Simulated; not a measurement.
Entries from a set of simulations; values are calculated unless marked as measured. Some values are withheld and marked by numbers in brackets.

**Au wire along [110], 17 atoms a period: bands along the axis**

The cell holds 17 atoms: 17 Au. Cell: a = 15.120 Å, b = 15.625 Å, c = 2.788 Å, α = 90.0°, β = 90.0°, γ = 90.0°. Vacuum lies along a and b. The structure's axis is c.

| Item | Value |
| --- | --- |
| method | DFT PBE, plane waves, PAW; relaxation of a wire's period; PAW set soft_1 (and 1 further level or step) |
| program | unnamed code |
| settings of one run | cutoff 420 eV, 1×1×28 k-mesh, Fermi-Dirac occupations, smearing width 0.05 eV, PAW set soft 1 |
| cost | 2 runs, 9 min in all on 4 threads of Arm Neoverse V1, shared host (the runs of this entry) |
| notes | Values taken over the cell’s volume include its vacuum. Spin-orbit coupling is left out. |
| cell length, PBE | 2.788 Å |
| ballistic conductance by band crossings, a lower bound, PBE | [1] |

Fill in the bracketed values.

[1] ballistic conductance by band crossings, a lower bound, PBE (Au wire along [110], 17 atoms a period): 13 G₀. Under PBE the cell's length is 2.79 Å, and the bands cross the Fermi level 13 times between Γ and Z, which gives a perfect wire at least 13 G₀ (opposite crossings within one step of the path cancel in such a count).

[Hosts, paths, dates, database ids (printed as entryN), source tags and the programs' standing remarks are cut or masked in the printed files.]
